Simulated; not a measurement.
## From HSE06 to G0W0: Ti2CO2/Ti2CO2 (MXene bilayer)

Aim: the quasiparticle gap of Ti2CO2/Ti2CO2 (MXene bilayer), starting from HSE06.

Method: HSE06, then G0W0 on it, plane waves, PAW, in the unnamed code.

### Step 1. Set-up

The cell holds 10 atoms: 2 C, 4 Ti and 4 O. Cell: a = 2.985 Å, b = 2.985 Å, c = 45.500 Å, α = 90.0°, β = 90.0°, γ = 120.0°. Regions: layer 1 (Ti2CO2), 5 atoms (1 C, 2 Ti and 2 O); layer 2 (Ti2CO2), 5 atoms (1 C, 2 Ti and 2 O). Vacuum lies along c.

As a file:

```cif
data_structure
_symmetry_space_group_name_H-M 'P 1'
_symmetry_Int_Tables_number 1
_cell_length_a 2.9853
_cell_length_b 2.9853
_cell_length_c 45.5000
_cell_angle_alpha 90.000
_cell_angle_beta 90.000
_cell_angle_gamma 120.000
_cell_volume 351.17
loop_
_atom_site_label
_atom_site_type_symbol
_atom_site_fract_x
_atom_site_fract_y
_atom_site_fract_z
_atom_site_occupancy
C1 C 0.00000 0.00000 0.42597 1
Ti2 Ti 0.33333 0.66667 0.45438 1
Ti3 Ti 0.66667 0.33333 0.39759 1
O4 O 0.66667 0.33333 0.47407 1
O5 O 0.33333 0.66667 0.37763 1
C6 C 0.66667 0.33333 0.57402 1
Ti7 Ti 0.33333 0.66667 0.60240 1
Ti8 Ti 0.00000 0.00000 0.54566 1
O9 O 0.00000 0.00000 0.62237 1
O10 O 0.33333 0.66667 0.52583 1
```

The structure was relaxed with PBEsol-D3(BJ). The runs that relaxed it are not among those shown. The Coulomb interaction is cut off across the vacuum.

The logs state that the PAW files were generated under PBE.

### Step 2. HSE06 levels on the mesh and at listed points

HSE06 mixes in a quarter of exact exchange at short range.

This step: DFT, HSE06, plane waves, PAW; PAW set soft_1.

Input file input.yaml:

```yaml
crystal:
  lattice:
    - [2.9853103339, 0.0, 0.0]
    - [-1.4926551669, 2.5853545873, 0.0]
    - [0.0, 0.0, 45.5]
  atoms:
    - { symbol: C, position: [0.0, 0.0, 0.425971892] }
    - { symbol: Ti, position: [0.3333333333, 0.6666666667, 0.4543806362] }
    - { symbol: Ti, position: [0.6666666667, 0.3333333333, 0.3975927658] }
    - { symbol: O, position: [0.6666666667, 0.3333333333, 0.4740695029] }
    - { symbol: O, position: [0.3333333333, 0.6666666667, 0.3776272809] }
    - { symbol: C, position: [0.6666666667, 0.3333333333, 0.5740211048] }
    - { symbol: Ti, position: [0.3333333333, 0.6666666667, 0.6024019226] }
    - { symbol: Ti, position: [0.0, 0.0, 0.5456576763] }
    - { symbol: O, position: [0.0, 0.0, 0.6223727191] }
    - { symbol: O, position: [0.3333333333, 0.6666666667, 0.5258329942] }
  periodic: [true, true, false]
kpoints:
  mp_grid: { grid: [6, 6, 1] }
  band_path:
    path: [[0.0, 0.0, 0.0], [0.5, 0.0, 0.0], [0.3333333333, 0.3333333333, 0.0]]
    npoints: 1
hamiltonian:
  xc: hse06
  pseudopotentials: { kind: paw, paw: { folder: soft_1 } }
scf:
  occupations: { method: fixed }
  n_extra_bands: 7
output:
  eigenvalues: true
```

Started as:

```console
$ dft run input.yaml --threads 4 --pin off --max-ram 17510MiB --backend cpu --events-out ev --progress --plain --runs-dir out
```

Numbers of over 12 decimals in the logs are rounded to 6 here.

Output:

```text
scf.n_extra_bands = 7 over 40 filled bands (N_el = 80.0): the run solves 47 bands
Engine: dft, aarch64-unknown-linux-gnu
Pseudopotentials: kind: paw
Pseudopotential: C, paw, valence charge 4, recommended cutoff 420 eV (normal), soft_1/C.paw
Pseudopotential: Ti, paw, valence charge 12, recommended cutoff 420 eV (normal), soft_1/Ti.paw
Pseudopotential: O, paw, valence charge 6, recommended cutoff 420 eV (normal), soft_1/O.paw
Functional definition: HSE06
  parameter a = 0.25
  parameter omega = 0.11/bohr
  exchange = pbe_x - a*pbe_x_sr(omega) + a*exact_x_sr(omega)
  correlation = pbe_c
davidson cushion auto → on  (no smearing: the cushion is to keep the highest requested band from converging to the state above it; pin scf.eigensolver.cushion to override)
Crystal: 10 atoms, lattice volume = 351.173 Å³
Basis set: ecut = 420 eV, 6669 PW (Γ)
Bands: 47, of which v1, the nominal top of the filled ones, is band 40 counted from 1 (39 counted from 0)
Symmetry: 6 space group operations
Space group: P3m1 (ITA 156), of the structure as read, at distance tolerance 7.1e-5 Å
k-points: 7 of 36 (time reversal used)
Non-local potential: C, projectors of the file, l = 0: 2, l = 1: 2, l = 2: 1
Non-local potential: Ti, projectors of the file, l = 0: 3, l = 1: 2, l = 2: 3, l = 3: 1
Non-local potential: O, projectors of the file, l = 0: 2, l = 1: 2, l = 2: 1
PAW form: soft (Blöchl's): semilocal exchange-correlation on the pseudo side does not see the compensation charge
PAW frozen core: C, regenerated for the run's functional, and the local potential with it (the file was generated under x = pbe(κ = 0.804, μ = 0.219515), c = pbe(β = 0.066725))
PAW frozen core: Ti, regenerated for the run's functional, and the local potential with it (the file was generated under x = pbe(κ = 0.804, μ = 0.219515), c = pbe(β = 0.066725))
PAW frozen core: O, regenerated for the run's functional, and the local potential with it (the file was generated under x = pbe(κ = 0.804, μ = 0.219515), c = pbe(β = 0.066725))
PAW one-centre angular grid: C, 110 points (default); XC on 64 Gauss nodes
PAW one-centre angular grid: Ti, 590 points (default); XC on 64 Gauss nodes
PAW one-centre angular grid: O, 110 points (default); XC on 96 Gauss nodes
Initial density: superposition of atomic densities (neutral atoms: chi_scale 0, normalization atom)
Initial wavefunctions: pseudopotential atomic-orbital guess
Functional: x = pbe(κ = 0.804, μ = 0.219515), c = pbe(β = 0.066725), warm-up for x = pbe(κ = 0.804, μ = 0.219515) + 0.25 (exact − pbe) at short range (hse, ω = 0.207870 Å⁻¹), c = pbe(β = 0.066725); HSE06 as pw.x's `hse` composes it (authors' and Libxc's form: `xc: wpbeh`)
iter 1 solved again at ethr=7.74e-2 eV; its pass at ethr=1.00e-1 eV (dr2=6.19e1 eV) is discarded
SCF iter   1: F=—  HF=-12794.839292 eV  |F-HF|=—  |Δ(HF+E_count)|=         —  Δρ=1.22e-1  dr2=6.15e1  ethr=7.74e-2  ⟨swp⟩=2.0  Hψ=1740  notcnv=0
preconditioner: auto → none  [insulator: Δε(μ)=2.811 eV  Ē_g=11.015 eV  n_scr=30 (ndim 8)  ℏωp=13.7 eV  f_vac=0.684]
SCF iter   2: F=—  HF=-12801.305715 eV  |F-HF|=—  |Δ(HF+E_count)|=    6.47e0  Δρ=2.08e-1  dr2=1.70e2  ethr=7.69e-2  ⟨swp⟩=4.6  Hψ=1075  notcnv=0  recentre
SCF iter   3: F=—  HF=-12782.765812 eV  |F-HF|=—  |Δ(HF+E_count)|=    1.85e1  Δρ=5.10e-2  dr2=1.16e1  ethr=7.69e-2  ⟨swp⟩=4.1  Hψ=954  notcnv=0
SCF iter   4: F=—  HF=-12780.915367 eV  |F-HF|=—  |Δ(HF+E_count)|=    1.85e0  Δρ=2.48e-2  dr2=2.86e0  ethr=1.45e-2  ⟨swp⟩=3.9  Hψ=770  notcnv=0
SCF iter   5: F=—  HF=-12780.960154 eV  |F-HF|=—  |Δ(HF+E_count)|=   4.48e-2  Δρ=1.59e-2  dr2=7.60e0  ethr=3.58e-3  ⟨swp⟩=4.0  Hψ=856  notcnv=0  recentre
SCF iter   6: F=—  HF=-12780.787202 eV  |F-HF|=—  |Δ(HF+E_count)|=   1.73e-1  Δρ=1.39e-2  dr2=3.43e0  ethr=3.58e-3  ⟨swp⟩=3.7  Hψ=778  notcnv=0
iter 7 solved again at ethr=2.30e-4 eV; its pass at ethr=3.58e-3 eV (dr2=1.84e-1 eV) is discarded
SCF iter   7: F=—  HF=-12780.625618 eV  |F-HF|=—  |Δ(HF+E_count)|=   1.62e-1  Δρ=9.26e-3  dr2=2.02e-1  ethr=2.30e-4  ⟨swp⟩=3.6  Hψ=1490  notcnv=0
SCF iter   8: F=—  HF=-12780.622738 eV  |F-HF|=—  |Δ(HF+E_count)|=   2.88e-3  Δρ=3.62e-3  dr2=2.20e-1  ethr=2.30e-4  ⟨swp⟩=4.0  Hψ=868  notcnv=0
[...]
SCF 1 stopped early in 19 iterations: F = -12780.604036 eV  dr2 = 5.96e-7
  greatest PAW one-centre occupation: 0.999 electrons in one spin orbital (limit 2), on the Ti atom at site 2 (counted from 0), in its partial waves of l = 0
Initial density: handed on by an earlier stage of this run
Initial wavefunctions: those handed on with the density
Functional: x = pbe(κ = 0.804, μ = 0.219515) + 0.25 (exact − pbe) at short range (hse, ω = 0.207870 Å⁻¹), c = pbe(β = 0.066725); HSE06 as pw.x's `hse` composes it (authors' and Libxc's form: `xc: wpbeh`)
Exchange kernel: α = 0.2500, screened, ω = 0.2079 Å⁻¹, Wigner–Seitz truncation, v(0) = 1042.4854 eV·Å³, q-mesh 6×6×1, nearest image of the exchange supercell L = 17.91 Å, pair-density grid 15×15×216, without the augmentation charges, whose exchange is taken in its separable form by FFT convolution over the k-point mesh (sized by the pseudopotential files, 18×18×320 at the most), smooth part of the exact exchange by density-matrix convolution
Frozen-core exchange: fock
[...]
preconditioner: auto → none  [insulator: Δε(μ)=1.071 eV  Ē_g=11.117 eV  n_scr=30 (ndim 8)  ℏωp=13.7 eV  f_vac=0.696]
[...]
SCF iter   9: F=—  HF=-12778.346257 eV  |F-HF|=—  |Δ(HF+E_count)|=   1.05e-5  Δρ=1.26e-4  dr2=4.28e-4  ethr=7.45e-9  ⟨swp⟩=5.6  Hψ=1209  notcnv=0
SCF iter  10: F=-12778.346142 eV  HF=-12778.346222 eV  |F-HF|=8.02e-5  |Δ(HF+E_count)|=   3.58e-5  Δρ=6.33e-5  dr2=9.60e-5  ethr=7.45e-9  ⟨swp⟩=4.7  Hψ=954  notcnv=0
SCF 2 stopped early in 10 iterations: F = -12778.346142 eV  dr2 = 9.60e-5
  greatest PAW one-centre occupation: 0.999 electrons in one spin orbital (limit 2), on the Ti atom at site 7 (counted from 0), in its partial waves of l = 0
hybrid outer 1: dexx = +1.173e-1 eV, tail = 5.04e-4 eV
Exchange kernel: α = 0.2500, screened, ω = 0.2079 Å⁻¹, Wigner–Seitz truncation, v(0) = 1042.4854 eV·Å³, q-mesh 6×6×1, nearest image of the exchange supercell L = 17.91 Å, pair-density grid 15×15×216, without the augmentation charges, whose exchange is taken in its separable form by FFT convolution over the k-point mesh (sized by the pseudopotential files, 18×18×320 at the most), smooth part of the exact exchange by density-matrix convolution
Frozen-core exchange: fock
SCF iter   1: F=—  HF=-12778.345373 eV  |F-HF|=—  |Δ(HF+E_count)|=         —  Δρ=1.66e-4  dr2=1.40e-4  ethr=3.15e-6  ⟨swp⟩=4.7  Hψ=783  notcnv=0
preconditioner: auto → none  [insulator: Δε(μ)=0.823 eV  Ē_g=10.572 eV  n_scr=30 (ndim 8)  ℏωp=13.7 eV  f_vac=0.697]
iter 2 solved again at ethr=3.52e-9 eV; its pass at ethr=1.66e-7 eV (dr2=2.82e-6 eV) is discarded
SCF iter   2: F=—  HF=-12778.345348 eV  |F-HF|=—  |Δ(HF+E_count)|=   2.54e-5  Δρ=3.07e-5  dr2=1.25e-5  ethr=3.52e-9  ⟨swp⟩=3.4  Hψ=1808  notcnv=0
SCF iter   3: F=—  HF=-12778.345428 eV  |F-HF|=—  |Δ(HF+E_count)|=   8.02e-5  Δρ=4.02e-5  dr2=7.86e-6  ethr=3.52e-9  ⟨swp⟩=6.4  Hψ=1183  notcnv=0
SCF iter   4: F=—  HF=-12778.345426 eV  |F-HF|=—  |Δ(HF+E_count)|=   1.32e-6  Δρ=9.15e-6  dr2=3.29e-6  ethr=3.52e-9  ⟨swp⟩=4.0  Hψ=900  notcnv=0
SCF iter   5: F=—  HF=-12778.345439 eV  |F-HF|=—  |Δ(HF+E_count)|=   1.29e-5  Δρ=1.40e-5  dr2=8.02e-7  ethr=1.92e-10  ⟨swp⟩=7.1  Hψ=1265  notcnv=0
SCF iter   6: F=—  HF=-12778.345442 eV  |F-HF|=—  |Δ(HF+E_count)|=   2.39e-6  Δρ=8.14e-6  dr2=2.64e-7  ethr=1.92e-10  ⟨swp⟩=6.6  Hψ=1137  notcnv=0  defer=4
SCF iter   7: F=-12778.345442 eV  HF=-12778.345442 eV  |F-HF|=1.94e-8  |Δ(HF+E_count)|=   1.93e-7  Δρ=2.67e-6  dr2=2.61e-8  ethr=1.92e-10  ⟨swp⟩=6.3  Hψ=1101  notcnv=0
SCF 3 converged in 7 iterations: F = -12778.345442 eV  dr2 = 2.61e-8
hybrid outer 2: dexx = +1.642e-4 eV, tail = 5.81e-7 eV, Δε = 9.79e-3 eV (about 2.56e-4 eV left of the loop's levels)
NSCF: frozen V_eff on 3 k-points
hybrid SCF converged: 2 outer / 17 inner (+19 warm-up), last move |dexx| = 1.64e-4 eV, tail = 5.81e-7 eV
Stability not checked: this state was not tested for a lower state beside it, because the functional holds exact exchange (a hybrid, or Hartree-Fock), whose exchange loop this test does not read (fock_operator; see scf.lower_state_search)
Free energy (F): -12778.345449 eV
Frozen-core exchange: fock
Harris-Foulkes:  -12778.345449 eV  (|F-HF|=1.94e-8)
Internal energy: -12778.345449 eV  (E = F + TS)
E sigma→0 (E₀):  -12778.345449 eV
Fermi energy:    -6.237154 eV
--- Per-component energies (eV) ---
  E_band       = -2279.501192
  E_kinetic    = 1974.717162
  E_local      = -535166.911386  (includes V_loc(G=0)·N_el)
  E_nonlocal   = 473.335628
  E_hartree    = 266272.550197
  E_xc         = -686.056281
  E_vxc        = -856.138760  (∫ρ·V_xc dr)
  E_exx        = -254.497160  (= α·E_x^exact, valence–valence)
  E_paw        = -4919.424342  (= ΣΔE_a)
  E_vpaw       = -740.604333  (= ΣTr[D̂ρ^β])
  E_aug_tail   = 0.002856  (compensation charges beyond the density's cutoff)
  E_ewald      = 259528.766705
  E_core_change = -0.828828  (= ΣΔE_core)
  E_smearing   = -0.000000  (= −TS)
  E_closure    = -0.000000  (closes the sum)
  Σ components = -12778.345449   (vs F -12778.345449, Δ=-3.64e-12)
--- Band table (eV; the first three rows and the last of 7) ---
  k-point 0: bands = [... 36 lower, -6.4468, -6.4468, -6.2372, -6.2372, -4.9199, -4.9199, -4.7239, -4.7239, ... 3 higher]
  k-point 1: bands = [... 36 lower, -7.7134, -7.5638, -7.4901, -7.3587, -4.8934, -4.6922, -4.0478, -3.8497, ... 3 higher]
  k-point 2: bands = [... 36 lower, -8.6390, -8.4375, -8.2488, -8.0468, -5.2307, -5.0178, -3.6129, -3.5605, ... 3 higher]
  k-point 6: bands = [... 36 lower, -9.9233, -9.9131, -9.7134, -9.6866, -4.2413, -4.0534, -3.7119, -3.6893, ... 3 higher]
  the weakly bound empty levels are not read free of the cell's end (exact_exchange)
```

Elapsed: 3 min, on 4 threads of Arm Neoverse V1, shared host; peak memory 5 GiB; 11 min of CPU time.

Numbers from this step:

| Property | Result |
| --- | --- |
| gap | 0.8189 eV |
| valence top at | Γ |
| conduction bottom at | M |
| least direct gap | 1.317 eV |
| cell height | 45.5 Å |
| thickness between outer atoms | 11.14 Å |
| ionisation potential (top face) | 6.137 eV |
| electron affinity (top face) | 5.318 eV |
| exact-exchange fraction | 0.25 |

Over mesh and listed points the gap is 0.819 eV, from k = Γ to k = (0.500, 0.000, 0.000). The least direct gap found is 1.317 eV, at k = Γ. The program's warnings for this run: metallic iterate.

[end of part 1 of 2]

[Paths, hosts, dates, memory and timing lines, banners, echoed tables and standing remarks are left out of the program output.]

[Logs are printed without paths, hosts, clocks, repeated set-up lines and the standing remarks that a program may print on its own settings, such as how far it seeks lower states.]

[Runs of the session that timed out or met a known fault of the program may be left out.]

[Cells called generated may have been cut or substituted from an entry of the Crystallography Open Database or the Materials Project.]

[Hosts, paths, dates, database ids (printed as entryN), source tags and the programs' standing remarks are cut or masked in the printed files.]
